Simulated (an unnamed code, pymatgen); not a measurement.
**LaB₃Pd: diffraction from a script**

Aim: the powder lines of LaB3Pd, from the structure by a short script. A made-up structure: cell and coordinates come from a PBEsol relaxation of a made-up starting structure.

Library: pymatgen 2026.9.24; kinematic powder neutron diffraction, constant wavelength, bound coherent scattering lengths of natural elements, Lorentz factor 1/(sin² θ cos θ), nuclear scattering alone.

## Run 1: neutrons of λ = 1.909 Å (absorption by B left out)

sample.cif:

```cif
data_sample
_cell_length_a 3.53841
_cell_length_b 3.53841
_cell_length_c 10.44296
_cell_angle_alpha 90.0000
_cell_angle_beta 90.0000
_cell_angle_gamma 90.0000
_space_group_name_H-M_alt 'I-4m2'
_space_group_IT_number 119
loop_
_space_group_symop_operation_xyz
  'x,y,z'
  'y,-x,-z'
  '-x,-y,z'
  '-y,x,-z'
  '-x,y,z'
  '-y,-x,-z'
  'x,-y,z'
  'y,x,-z'
  'x+1/2,y+1/2,z+1/2'
  'y+1/2,-x+1/2,-z+1/2'
  '-x+1/2,-y+1/2,z+1/2'
  '-y+1/2,x+1/2,-z+1/2'
  '-x+1/2,y+1/2,z+1/2'
  '-y+1/2,-x+1/2,-z+1/2'
  'x+1/2,-y+1/2,z+1/2'
  'y+1/2,x+1/2,-z+1/2'
loop_
_atom_site_label
_atom_site_type_symbol
_atom_site_fract_x
_atom_site_fract_y
_atom_site_fract_z
_atom_site_occupancy
  La1 La 0.000000 0.000000 0.000000 1
  Pd1 Pd 0.500000 0.000000 0.250000 1
  B1 B 0.000000 0.500000 0.250000 1
  B2 B 0.000000 0.000000 0.35109 1
```

run.py:

```python
from pymatgen.analysis.diffraction.neutron import NDCalculator
from pymatgen.core import Structure

s = Structure.from_file("sample.cif")
print(s.composition.formula, "|", len(s), "sites | density %.3f g/cm^3" % s.density)
calc = NDCalculator(wavelength=1.909)
pat = calc.get_pattern(s, two_theta_range=(0, 90))
print("2theta      d       I   hkl x multiplicity")
for tt, d, i, hkls in zip(pat.x, pat.d_hkls, pat.y, pat.hkls):
    if i >= 0.5:
        print("%7.3f %7.4f %7.2f  " % (tt, d, i) + " ".join("(" + " ".join(map(str, h["hkl"])) + ")x%d" % h["multiplicity"] for h in hkls))
```

```console
$ python run.py
```

```text
La2 B6 Pd2 | 10 sites | density 7.055 g/cm^3
2theta      d       I   hkl x multiplicity
 21.066  5.2215   11.62  (0 0 2)x2
 33.096  3.3513    2.20  (1 0 1)x8
 42.890  2.6107    9.43  (0 0 4)x2
 44.852  2.5020    8.86  (1 1 0)x4
 45.244  2.4815  100.00  (1 0 3)x8
 50.052  2.2564   67.21  (1 1 2)x8
 63.794  1.8064   23.70  (1 1 4)x8
 64.103  1.7986   12.76  (1 0 5)x8
 65.300  1.7692   75.44  (2 0 0)x4
 66.516  1.7405    1.16  (0 0 6)x2
 69.450  1.6756    5.73  (2 0 2)x8
 75.190  1.5646    1.16  (2 1 1)x16
 81.342  1.4646   14.57  (2 0 4)x8
 82.995  1.4406   83.07  (2 1 3)x16
 83.833  1.4288   95.04  (1 1 6)x8
 87.951  1.3747    0.51  (1 0 7)x8
```

It took 1.3 s on 4 threads of Intel(R) Xeon(R) Platinum 8375C CPU @ 2.90GHz (Ice Lake), with other jobs on the host, peak memory 0.16 GiB.

16 lines are printed; the strongest is 103 at 45.24° (d = 2.482 Å).

**Reading.** The cell of run 1 is tetragonal, I-4m2. All indices obey h+k+l=2n, so the lattice is body-centred (I). The space group sets no further condition on zones or rows. Absences alone leave I4, I-4, I4/m, I422, I4mm, I-4m2, I-42m and I4/mmm; intensities must choose among them.

[Logs are printed without paths, hosts, clocks, repeated set-up lines and the standing remarks that a program may print on its own settings, such as how far it seeks lower states.]

[A formula made up here can match a known compound.]
